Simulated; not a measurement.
# Br on Zr(0001), hcp start, 2x2 cell: photoemission fingerprints, part 2 of 5

What would XPS and UPS show for Br on Zr(0001), hcp start, 2x2 cell?

DFT, PBE, plane-wave PAW, default files, scalar-relativistic (the session's first sound run).

So far, work function, upper face (eV): step 2 (the clean face) 4.16.

## 3. Relaxation

System of this step: Zr16Br. The cell holds 17 atoms: 1 Br and 16 Zr. Cell: a = 6.460 Å, b = 6.460 Å, c = 24.505 Å, α = 90.0°, β = 90.0°, γ = 60.0°. It derives from Zr. How the cell was made: adsorbate; added: Br; site: hcp; coverage 0.25 monolayer; cell: 2x2; on one face. Regions: ad, 1 atom (1 Br); L1, 4 atoms (4 Zr); L2, 4 atoms (4 Zr); L3, 4 atoms (4 Zr); rest, 4 atoms (4 Zr). Vacuum lies along c.

Levels and vacuum steps follow bond lengths, so the atoms are relaxed first. 8 atoms are held to stand for the bulk. A dipole correction cancels the field between unlike faces.

Input file input.yaml:

```yaml
crystal:
  lattice:
    - [6.46, 0.0, 0.0]
    - [3.23, 5.5945241084, 0.0]
    - [0.0, 0.0, 24.505]
  atoms:
    - { symbol: Br, position: [0.334069128, 0.333333333, 0.693940012] }
    - { symbol: Zr, position: [0.0, 0.0, 0.622526015] }
    - { symbol: Zr, position: [0.5, 0.0, 0.622526015] }
    - { symbol: Zr, position: [0.0, 0.5, 0.622526015] }
    - { symbol: Zr, position: [0.5, 0.5, 0.622526015] }
    - { symbol: Zr, position: [0.833333333, 0.333333333, 0.517037339] }
    - { symbol: Zr, position: [0.333333333, 0.333333333, 0.517037339] }
    - { symbol: Zr, position: [0.833333333, 0.833333333, 0.517037339] }
    - { symbol: Zr, position: [0.333333333, 0.833333333, 0.517037339] }
    - { symbol: Zr, position: [0.0, 0.0, 0.411548664] }
    - { symbol: Zr, position: [0.5, 0.0, 0.411548664] }
    - { symbol: Zr, position: [0.0, 0.5, 0.411548664] }
    - { symbol: Zr, position: [0.5, 0.5, 0.411548664] }
    - { symbol: Zr, position: [0.833333333, 0.333333333, 0.306059988] }
    - { symbol: Zr, position: [0.333333333, 0.333333333, 0.306059988] }
    - { symbol: Zr, position: [0.833333333, 0.833333333, 0.306059988] }
    - { symbol: Zr, position: [0.333333333, 0.833333333, 0.306059988] }
kpoints:
  mp_grid: { grid: [6, 6, 1] }
scf:
  occupations: { method: fermi_dirac, width: 0.05 }
  n_extra_bands: 14
hamiltonian:
  xc: pbe
  pseudopotentials: { kind: paw }
output:
  forces: true
  write_potential: true
  volumetric_format: []
efield:
  axis: 3
  dipole_correction: true
relax:
  f_tol: 0.03
  max_steps: 45
  constraints: [{ sites: [9, 10, 11, 12, 13, 14, 15, 16] }]
```

Launch:

```
dft run input.yaml --threads 8 --pin off --max-ram 20480MiB --backend cpu --events-out ev --progress --plain --runs-dir out
```

Numbers of over 12 decimals in the logs are rounded to 6 here.

Log:

```text
[...]
Crystal: 17 atoms, lattice volume = 885.626 Å³
Basis set: ecut = 420 eV, 17373 PW (Γ), exchange–correlation on 90×90×360 points (8 copies of the dense FFT grid, shifted against one another)
Bands: 114, of which v1, the nominal top of the filled ones, is band 100 counted from 1 (99 counted from 0)
Symmetry: 1 space group operations
[...]
k-points: 20 of 36 (time reversal used)
[...]
SCF iter   1: F=—  HF=-69719.471940 eV  |F-HF|=—  |Δ(HF+E_count)|=         —  Δρ=4.68e-3  dr2=2.14e0  ethr=1.77e-3  p=0.139 e·Å  D=2.85e-2 V/Å  ΔV_dip=-0.70 eV  dr2_dipole=1.00e-1  V_vac-E_F(+/−)=3.43/4.13 eV  ⟨swp⟩=8.8  Hψ=10542  notcnv=0
[...]
SCF iter   6: F=-69719.427308 eV  HF=-69719.427311 eV  |F-HF|=2.91e-6  |Δ(HF+E_count)|=   8.26e-6  Δρ=1.46e-5  dr2=6.68e-6  ethr=1.13e-8  p=0.093 e·Å  D=1.91e-2 V/Å  ΔV_dip=-0.47 eV  dr2_dipole=2.88e-7  V_vac-E_F(+/−)=3.70/4.17 eV  ⟨swp⟩=14.2  Hψ=25759  notcnv=0
[...]
SCF 1 converged in 6 iterations: F = -69719.427308 eV  dr2 = 6.68e-6
[...]
relax step   1: F+E_penalty+E_count = -69719.42730833 eV  Δ(F+E_penalty+E_count) = +0.000e0 eV  max|allowed force component| = 3.352e0 eV/Å  Δτ_max = 0.0000 Å  (6 SCF iters, dr2 threshold 2.25e-5 eV, accepted)
[...]
SCF iter   1: F=—  HF=-69720.339596 eV  |F-HF|=—  |Δ(HF+E_count)|=         —  Δρ=5.78e-3  dr2=1.89e0  ethr=6.87e-4  p=0.093 e·Å  D=1.91e-2 V/Å  ΔV_dip=-0.47 eV  dr2_dipole=3.32e-1  V_vac-E_F(+/−)=3.71/4.18 eV  ⟨swp⟩=1.7  Hψ=7315  notcnv=0
[...]
eigensolver tolerance schedule calibrated: the retry pair's looser diagonalisation under-reported the residual by θ = 0.28 (0.42/decade); ethr = c·dr2/N_el runs at the constant in force after the calibration composes with the one it found (an armed cap, an earlier calibration), c = 5.6e-3
[...]
SCF iter   2: F=—  HF=-69720.181393 eV  |F-HF|=—  |Δ(HF+E_count)|=   1.58e-1  Δρ=3.29e-3  dr2=2.92e-1  ethr=5.29e-5  p=0.039 e·Å  D=7.96e-3 V/Å  ΔV_dip=-0.20 eV  dr2_dipole=1.08e-3  V_vac-E_F(+/−)=3.98/4.18 eV  ⟨swp⟩=4.7  Hψ=6147  notcnv=0
[...]
SCF iter   6: F=-69720.134587 eV  HF=-69720.134649 eV  |F-HF|=6.19e-5  |Δ(HF+E_count)|=   1.79e-5  Δρ=3.66e-5  dr2=5.93e-5  ethr=2.79e-9  p=0.042 e·Å  D=8.53e-3 V/Å  ΔV_dip=-0.21 eV  dr2_dipole=1.70e-5  V_vac-E_F(+/−)=3.98/4.18 eV  ⟨swp⟩=11.8  Hψ=23836  notcnv=0
[...]
SCF 2 converged in 6 iterations: F = -69720.134587 eV  dr2 = 5.93e-5
[...]
relax step   2: F+E_penalty+E_count = -69720.13458696 eV  Δ(F+E_penalty+E_count) = -7.073e-1 eV  max|allowed force component| = 4.892e-1 eV/Å  Δτ_max = 0.1986 Å  (6 SCF iters, dr2 threshold 1.00e-4 eV, accepted)
[...]
SCF iter   7: F=-69720.228717 eV  HF=-69720.228718 eV  |F-HF|=9.86e-7  |Δ(HF+E_count)|=   2.64e-6  Δρ=8.56e-6  dr2=1.73e-6  ethr=1.18e-9  p=0.027 e·Å  D=5.59e-3 V/Å  ΔV_dip=-0.14 eV  dr2_dipole=5.10e-8  V_vac-E_F(+/−)=4.05/4.19 eV  ⟨swp⟩=13.2  Hψ=22394  notcnv=0
[...]
SCF 3 converged in 7 iterations: F = -69720.228717 eV  dr2 = 1.73e-6
  Residual-converged pass: ⟨swp⟩=1.1  Hψ=2361  notcnv=0  max |occ|·‖R‖ = 7.0e-9 eV (tolerance 1.0e-8 eV)  dr2=1.73e-6  dr2_onsite=1.78e-8  max |Δocc| = 2.1e-10
relax step   3: F+E_penalty+E_count = -69720.22871723 eV  Δ(F+E_penalty+E_count) = -9.413e-2 eV  max|allowed force component| = 1.505e-1 eV/Å  Δτ_max = 0.1937 Å  (7 SCF iters, dr2 threshold 1.50e-5 eV, accepted)
[...]
relax step   4: F+E_penalty+E_count = -69720.23729074 eV  Δ(F+E_penalty+E_count) = -8.574e-3 eV  max|allowed force component| = 4.890e-2 eV/Å  Δτ_max = 0.0435 Å  (7 SCF iters, dr2 threshold 1.42e-6 eV, accepted)
SCF iter   1: F=—  HF=-69720.238210 eV  |F-HF|=—  |Δ(HF+E_count)|=         —  Δρ=1.52e-4  dr2=1.36e-3  ethr=7.72e-6  p=0.028 e·Å  D=5.65e-3 V/Å  ΔV_dip=-0.14 eV  dr2_dipole=2.00e-4  V_vac-E_F(+/−)=4.05/4.19 eV  ⟨swp⟩=2.0  Hψ=3678  notcnv=0
[...]
SCF iter   6: F=-69720.237612 eV  HF=-69720.237612 eV  |F-HF|=3.85e-8  |Δ(HF+E_count)|=   1.24e-8  Δρ=1.10e-6  dr2=4.74e-8  ethr=5.03e-11  p=0.030 e·Å  D=6.06e-3 V/Å  ΔV_dip=-0.15 eV  dr2_dipole=9.32e-9  V_vac-E_F(+/−)=4.04/4.19 eV  ⟨swp⟩=11.2  Hψ=19097  notcnv=0
[...]
SCF 5 converged in 6 iterations: F = -69720.237612 eV  dr2 = 4.74e-8
relax step   5: F+E_penalty+E_count = -69720.23761185 eV  Δ(F+E_penalty+E_count) = -3.211e-4 eV  max|allowed force component| = 7.356e-3 eV/Å  Δτ_max = 0.0049 Å  (6 SCF iters, accepted)
NSCF: frozen V_eff on 20 k-points
[...]
SCF converged after 6 iterations
Free energy (F): -69720.237612 eV
[...]
Internal energy: -69720.005459 eV  (E = F + TS)
E sigma→0 (E₀):  -69720.121535 eV
Entropy (-TS):   -0.232153 eV (-13.656 meV/atom)
Fermi energy:    3.918992 eV
Dipole field:    D = 0.005994 V/Å  (p = 0.029337 e·Å, saw-weighted, corrected)
Work function:   Φ+ = 4.0426 eV   Φ− = 4.1893 eV
[...]
--- Forces (eV/Å), atoms counted from 1 ---
  atom   1  Br    -0.00071720     0.00000414    -0.00679508
  atom   2  Zr    -0.00058418     0.00003968     0.00198366
  atom   3  Zr     0.00044401     0.00735643    -0.00104634
  atom   4  Zr     0.00679547    -0.00368437    -0.00072326
  atom   5  Zr    -0.00597509    -0.00372348    -0.00141875
  atom   6  Zr    -0.00013996     0.00059913     0.00089871
  atom   7  Zr    -0.00014645     0.00002935     0.00484957
  atom   8  Zr    -0.00046193    -0.00018713     0.00075462
  atom   9  Zr     0.00060946    -0.00043402     0.00106339
  atom  10  Zr    -0.00014957     0.00001056    -0.87738994
  atom  11  Zr     0.00056648     0.05052022    -0.43457682
  atom  12  Zr     0.04349087    -0.02480353    -0.43377088
  atom  13  Zr    -0.04394926    -0.02572223    -0.43526772
  atom  14  Zr    -0.00013771    -0.04834098     0.52439600
  atom  15  Zr     0.00029298    -0.00001044     0.60846586
  atom  16  Zr     0.04188736     0.02426974     0.52455814
  atom  17  Zr    -0.04182921     0.02407714     0.52420936
  max |Σ_I F_I| component: 1.91e-4 eV/Å
--- Band table (eV; the first three rows and the last of 20) ---
  k-point 0: bands = [... 96 lower, 4.0663, 4.2826, 4.4851, 4.5453, 4.5604, 4.5610, 4.6926, 4.6930, ... 10 higher]
  k-point 1: bands = [... 96 lower, 4.0462, 4.1604, 4.2294, 4.2905, 4.4077, 4.4810, 4.5169, 4.5767, ... 10 higher]
  k-point 2: bands = [... 96 lower, 3.8154, 3.8788, 3.9386, 4.0047, 4.0138, 4.0970, 4.1620, 4.2158, ... 10 higher]
  k-point 19: bands = [... 96 lower, 3.5990, 3.6008, 3.6152, 3.7019, 3.7918, 3.8649, 3.9546, 3.9979, ... 10 higher]
--- Relaxed structure (5 steps of the walk, 5 accepted, 0 SCFs on fresh bases) ---
  F+E_penalty+E_count = -69720.23761185 eV   max|allowed force component| = 7.356e-3 eV/Å
  atoms:
    - { symbol: Br, position: [0.333469, 0.333330, 0.709558] }
    - { symbol: Zr, position: [0.000122008, -4.6326518761167474e-6, 0.611451] }
    - { symbol: Zr, position: [0.505450, -0.011058, 0.624788] }
    - { symbol: Zr, position: [-0.011086, 0.505507, 0.624793] }
    - { symbol: Zr, position: [0.505476, 0.505562, 0.624785] }
    - { symbol: Zr, position: [0.829877, 0.340304, 0.518358] }
    - { symbol: Zr, position: [0.333331, 0.333334, 0.526951] }
    - { symbol: Zr, position: [0.829893, 0.829864, 0.518371] }
    - { symbol: Zr, position: [0.340369, 0.829829, 0.518343] }
    - { symbol: Zr, position: [0.0, 0.0, 0.411548664] }
    - { symbol: Zr, position: [0.5, 0.0, 0.411548664] }
    - { symbol: Zr, position: [0.0, 0.5, 0.411548664] }
    - { symbol: Zr, position: [0.5, 0.5, 0.411548664] }
    - { symbol: Zr, position: [0.833333, 0.333333333, 0.306059988] }
    - { symbol: Zr, position: [0.333333, 0.333333333, 0.306059988] }
    - { symbol: Zr, position: [0.833333, 0.833333333, 0.306059988] }
    - { symbol: Zr, position: [0.333333, 0.833333333, 0.306059988] }
```

Wall time 1.8 min (8 threads of Intel Xeon Platinum 8559C (Emerald Rapids), shared host); peak memory 4.5 GiB; 14 min of CPU time.

Relaxation path:

| step | energy less that of the first step (eV) | largest force component (eV/Å) |
| --- | --- | --- |
| 1 | 0.0000 | 3.3523 |
| 2 | -0.7073 | 0.4892 |
| 3 | -0.8014 | 0.1505 |
| 4 | -0.8100 | 0.0489 |
| 5 | -0.8103 | 0.0074 |

The atoms that moved most (Å):

| atom | dx | dy | dz | length |
| --- | --- | --- | --- | --- |
| Br1 | -0.004 | 0.000 | 0.383 | 0.383 |
| Zr2 | 0.001 | 0.000 | -0.271 | 0.271 |
| Zr7 | 0.000 | 0.000 | 0.243 | 0.243 |
| Zr4 | -0.054 | 0.031 | 0.056 | 0.083 |
| Zr3 | -0.001 | -0.062 | 0.055 | 0.083 |
| Zr5 | 0.053 | 0.031 | 0.055 | 0.083 |
| Zr9 | 0.034 | -0.020 | 0.032 | 0.051 |
| Zr6 | 0.000 | 0.039 | 0.032 | 0.051 |

This step gave:

```
free energy               : -69720.2376 eV
energy at zero smearing   : -69720.1215 eV
smearing term TS          : 0.2322 eV
Fermi energy              : 3.919 eV
symmetry operations       : 1
work function, upper face : 4.042 eV
work function, lower face : 4.190 eV
```

The relaxation ends 48 meV an atom lower, with a largest force component of 0.0074 eV/Å on the free atoms. For the work function, upper face, step 2 gave 4.16 eV; this run, with 17 atoms, gives 4.04 eV (-3 %).

## 4. Bands by layer

The main run: bands along the zone's path, each state's share in the top and middle regions, the DOS and the planar potential. The cell holds 4 small cells, so the bands are unfolded.

Input file input.yaml:

```yaml
crystal:
  lattice:
    - [6.46, 0.0, 0.0]
    - [3.23, 5.5945241084, 0.0]
    - [0.0, 0.0, 24.505]
  atoms:
    - { symbol: Br, position: [0.3334693001, 0.3333304596, 0.7095580483] }
    - { symbol: Zr, position: [0.0001220076, -4.6327e-06, 0.6114508081] }
    - { symbol: Zr, position: [0.5054504605, -0.0110582342, 0.6247883908] }
    - { symbol: Zr, position: [-0.0110860334, 0.5055073449, 0.6247929969] }
    - { symbol: Zr, position: [0.5054758959, 0.5055618796, 0.6247850032] }
    - { symbol: Zr, position: [0.8298766649, 0.3403035105, 0.5183579405] }
    - { symbol: Zr, position: [0.3333310608, 0.3333339223, 0.5269511633] }
    - { symbol: Zr, position: [0.8298929637, 0.8298639811, 0.5183709679] }
    - { symbol: Zr, position: [0.3403689828, 0.8298294429, 0.5183428421] }
    - { symbol: Zr, position: [0.0, 0.0, 0.411548664] }
    - { symbol: Zr, position: [0.5, 0.0, 0.411548664] }
    - { symbol: Zr, position: [0.0, 0.5, 0.411548664] }
    - { symbol: Zr, position: [0.5, 0.5, 0.411548664] }
    - { symbol: Zr, position: [0.833333333, 0.333333333, 0.306059988] }
    - { symbol: Zr, position: [0.333333333, 0.333333333, 0.306059988] }
    - { symbol: Zr, position: [0.833333333, 0.833333333, 0.306059988] }
    - { symbol: Zr, position: [0.333333333, 0.833333333, 0.306059988] }
kpoints:
  mp_grid: { grid: [6, 6, 1] }
scf:
  occupations: { method: fermi_dirac, width: 0.05 }
  n_extra_bands: 25
hamiltonian:
  xc: pbe
  pseudopotentials: { kind: paw }
output:
  forces: true
  write_potential: true
  volumetric_format: []
  dos:
    projected:
      site_lists:
        adsorbate: [0]
        layer_1: [1, 2, 3, 4]
        layer_2: [5, 6, 7, 8]
        layer_3: [9, 10, 11, 12]
        other_layers: [13, 14, 15, 16]
    de: 0.05
    e_range: [-30, 12]
    method: { smearing: { sigma: 0.15, scheme: gaussian } }
  eigenstates:
    kpoints:
      - [0.33333333, -0.33333333, 0.0]
      - [0.25, -0.375, 0.0]
      - [0.16666667, -0.41666667, 0.0]
      - [0.08333333, -0.45833333, 0.0]
      - [0.0, 0.5, 0.0]
      - [-0.08333333, 0.45833333, 0.0]
      # [... 29 more points ...]
      - [0.25, 0.5, 0.0]
      - [0.29166667, -0.41666667, 0.0]
    e_range: [-8.0, 4.0]
    unfold:
      supercell_matrix: [[2, 0, 0], [0, 2, 0], [0, 0, 1]]
      layers:
        axis: 3
        edges: [0.142828, 0.430453, 0.430553, 0.575771, 0.575871, 0.872789]
efield:
  axis: 3
  dipole_correction: true
```

Log:

```text
[...]
Crystal: 17 atoms, lattice volume = 885.626 Å³
Basis set: ecut = 420 eV, 17373 PW (Γ), exchange–correlation on 90×90×360 points (8 copies of the dense FFT grid, shifted against one another)
Bands: 125, of which v1, the nominal top of the filled ones, is band 100 counted from 1 (99 counted from 0)
Symmetry: 1 space group operations
[...]
k-points: 20 of 36 (time reversal used)
[...]
SCF iter   1: F=—  HF=-69720.292580 eV  |F-HF|=—  |Δ(HF+E_count)|=         —  Δρ=5.00e-3  dr2=2.58e0  ethr=1.77e-3  p=0.102 e·Å  D=2.08e-2 V/Å  ΔV_dip=-0.51 eV  dr2_dipole=3.12e-1  V_vac-E_F(+/−)=3.65/4.17 eV  ⟨swp⟩=8.8  Hψ=11527  notcnv=0  defer=4
[...]
SCF iter   9: F=-69720.237612 eV  HF=-69720.237612 eV  |F-HF|=2.14e-8  |Δ(HF+E_count)|=   4.20e-8  Δρ=8.88e-7  dr2=3.21e-8  ethr=5.03e-11  p=0.030 e·Å  D=6.05e-3 V/Å  ΔV_dip=-0.15 eV  dr2_dipole=8.90e-10  V_vac-E_F(+/−)=4.04/4.19 eV  ⟨swp⟩=16.4  Hψ=19392  notcnv=0
[...]
SCF 1 converged in 9 iterations: F = -69720.237612 eV  dr2 = 3.21e-8
[...]
efield: sawtooth ramp at fractional position 0.9578 (kept from the solve that this one continues, or follows in the run), width 0.1000; the density the first Hamiltonian is built on has a dipole p = 0.030 e·Å; the dipole correction subtracts the counter field D = 6.05e-3 V/Å, which shifts the + side's vacuum level by -0.15 eV against the − side's; the planar-averaged density in the ramp window peaks in size at 1.9e-5 e/Å³
[...]
SCF converged after 9 iterations
Free energy (F): -69720.237612 eV
[...]
Internal energy: -69720.005458 eV  (E = F + TS)
E sigma→0 (E₀):  -69720.121535 eV
Entropy (-TS):   -0.232154 eV (-13.656 meV/atom)
Fermi energy:    3.920199 eV
Dipole field:    D = 0.006026 V/Å  (p = 0.029494 e·Å, saw-weighted, corrected)
Work function:   Φ+ = 4.0423 eV   Φ− = 4.1897 eV
[...]
--- Forces (eV/Å), atoms counted from 1 ---
  atom   1  Br    -0.00071673     0.00000422    -0.00674581
  atom   2  Zr    -0.00059360     0.00004164     0.00197249
  atom   3  Zr     0.00045407     0.00730042    -0.00108417
  atom   4  Zr     0.00674666    -0.00365222    -0.00076111
  atom   5  Zr    -0.00592424    -0.00370173    -0.00145626
  atom   6  Zr    -0.00014252     0.00060686     0.00085810
  atom   7  Zr    -0.00014337     0.00002834     0.00482334
  atom   8  Zr    -0.00046942    -0.00018905     0.00071573
  atom   9  Zr     0.00061705    -0.00043898     0.00101869
  atom  10  Zr    -0.00014777     0.00001004    -0.87733405
  atom  11  Zr     0.00056473     0.05052386    -0.43449789
  atom  12  Zr     0.04349447    -0.02480614    -0.43369486
  atom  13  Zr    -0.04395278    -0.02572275    -0.43518878
  atom  14  Zr    -0.00013487    -0.04837714     0.52434983
  atom  15  Zr     0.00029021    -0.00000782     0.60841891
  atom  16  Zr     0.04192101     0.02428485     0.52451183
  atom  17  Zr    -0.04186287     0.02409555     0.52416303
  max |Σ_I F_I| component: 6.90e-5 eV/Å
--- Band table (eV; the first three rows and the last of 20) ---
  k-point 0: bands = [... 96 lower, 4.0675, 4.2838, 4.4863, 4.5465, 4.5616, 4.5622, 4.6938, 4.6942, ... 21 higher]
  k-point 1: bands = [... 96 lower, 4.0474, 4.1616, 4.2306, 4.2917, 4.4089, 4.4822, 4.5181, 4.5779, ... 21 higher]
  k-point 2: bands = [... 96 lower, 3.8166, 3.8801, 3.9398, 4.0059, 4.0151, 4.0982, 4.1632, 4.2170, ... 21 higher]
  k-point 19: bands = [... 96 lower, 3.6002, 3.6020, 3.6164, 3.7032, 3.7930, 3.8661, 3.9558, 3.9991, ... 21 higher]
```

Wall time 91 s (8 threads); peak memory 6.9 GiB.

Reading the cycles: dr2 is the Hartree energy of the density residual (eV), the measure of convergence; HF is the Harris–Foulkes estimate of the energy, which meets the free energy F at convergence.

This step gave:

```yaml
fermi_energy: 3.920 eV
share_of_occupied_states_in_no_projected_shell: 0.0068 of the occupied states in the window
dos_at_the_fermi_level: 27.52 states/eV/cell
```

A(k,E), total over k along the path and E. Zero: Fermi level.

Ten even steps from '_' (0.02 eV⁻¹) to '@' (8.56 eV⁻¹), each cell a mean:
```
........::::--==++****++++++++**++--::::::--====----::......
......::--::::::--++%%@@@@@@@@**==----==++++====------::....
::::----::::------==**##%%%%**++==--------::::::------==--::
##**++==--------==++++==----==++++==------::::::::--====++##
--======--::--====--::::::::::--====--::....____....::====--
========++**++==--::..________..::------::::::::::::::--====
++++==========::..________________..::----::::::::::----++++
======::::::::..__________________....::::::::::::::--======
..::--==--::..::..______________..::::::--::::::::--==--::..
______..::::....::::..________..::......----========::..____
__________......__..::......::::......::::::::::::..________
____________......__....::::..__........____________________
______________........________........______________________
________________..__..........__....________________________
________________..................__________________________
________________..................__________________________
____________________..........______________________________
____________________________________________________________
____________________________________________________________
____________________________________________________________
____________________________________________________________
____________________________________________________________
```
Columns: k along the path (Å⁻¹) from 0 to 3.07; rows upwards: E (eV) from -7.7 to 1.61.

A(k,E), top over k along the path and E. Zero: Fermi level.

Ten even steps from '0' (0.01 eV⁻¹) to '9' (2.01 eV⁻¹), each cell a mean:
```
111112335566666653222444443211
233332223699999754445444434432
233322234578987643333433343432
765433335554445554443222234457
445554454332222334321111112444
444467543211111123322111112344
444444421100000012333222223344
443222221000000011222333334434
122322222100000112233333333221
000111112211001122112333322100
000001111222222211111111110000
000000001012221111000000000000
000000000110000110000000000000
000000000011111000000000000000
222322222222222222223333333322
333333333322122233332222222333
000000011222222211111111111100
000000000000000000000000000000
000000000000000000000000000000
000000000000000000000000000000
000000000000000000000000000000
000000000000000000000000000000
```
Columns: k along the path (Å⁻¹) from 0 to 3.07; rows upwards: E (eV) from -7.7 to 1.61.

[end of part 2 of 5]

[Logs are printed without paths, hosts, clocks, repeated set-up lines and the standing remarks that a program may print on its own settings, such as how far it seeks lower states.]

[Hosts, paths, dates, database ids (printed as entryN), source tags and the programs' standing remarks are cut or masked in the printed files.]

[Maps of the electrostatic potential energy from the program leave out the sawtooth potential of an applied field or a dipole correction, so their vacuum need not be flat; work functions include it.]
